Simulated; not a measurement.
Computed results, one entry a study.

Lattice dynamics of TiO2 (model cell, started as CdI2 type). Symmetry: P-3m1, No. 164, trigonal system. The conventional cell has a = 2.974 Å, b = 2.974 Å, c = 4.760 Å, α = 90.00°, β = 90.00°, γ = 120.00°. Ti has 6 O at 1.96 Å nearest. O has 3 Ti at 1.96 Å nearest. Farther neighbours and most contacts between anions are not listed. The calculation used DFT r2SCAN, scalar-relativistic, plane waves, PAW, with cutoff 500 eV, 9×9×4 k-mesh, 3×3×2 q-mesh, fixed occupations in one of its runs. The space group after relaxation (within 0.01 Å) is P-3m1, the volume per atom is 12.2 Å³ and the gap on the k-mesh is 2.97 eV. The highest optical mode at the zone centre (no LO-TO term) is 605 cm⁻¹, the top of the zone-centre spectrum with the field is 751 cm⁻¹ and the lowest optical zone-centre mode is 160 cm⁻¹. The mean high-frequency dielectric constant is 5.07, the mean static dielectric constant is 93.7 and the largest Born charge (third of the trace) is 5.27 e. The lowest mode on the q mesh (acoustic modes at Γ apart) is -123 cm⁻¹. The highest frequency on the path or at a solved wavevector is 751 cm⁻¹. For “imaginary modes on the 3×3×2 q mesh” the answer is yes. It took 5 runs, 6.3 min in all on 4 threads of Arm Neoverse V2, shared host (the runs of this entry). Modes are clearly imaginary (beyond 10i cm⁻¹) at 2 of the 6 irreducible wavevectors, most at q = (0.333, 0.333, 0) (123.5i cm⁻¹), so this structure is not a minimum of the energy. Without the field, the optical modes at Γ span 160 to 605 cm⁻¹. The structure was built from a prototype and need not be the compound's stable phase. The program's warnings: phonon interpolation lacks quadrupole term and vibrations at or below zero. The program warns that the interpolation holds no quadrupole term, so branches close to Γ can be off in this crystal. The starting cell was built on a prototype and not taken from a measurement, so the phase need not exist. With the macroscopic field of the longitudinal modes the top of the zone-centre spectrum lies at 751 cm⁻¹, against 605 cm⁻¹ without it. The q mesh stands for a supercell only 8.9 Å across, so branches between the solved wavevectors are rough. These are harmonic frequencies at zero temperature: anharmonic shifts, linewidths and thermal expansion are left out.

```xyz
3
Lattice="2.9738 0.0000 0.0000 -1.4869 2.5754 0.0000 0.0000 0.0000 4.7604" Properties=species:S:1:pos:R:3 pbc="T T T"
Ti    0.0000    0.0000    0.0000
O     0.0000    1.7169    0.9548
O     1.4869    0.8585    3.8056
```

[Logs are printed without paths, hosts, clocks, repeated set-up lines and the standing remarks that a program may print on its own settings, such as how far it seeks lower states.]

[Hosts, paths, dates, database ids (printed as entryN), source tags and the programs' standing remarks are cut or masked in the printed files.]
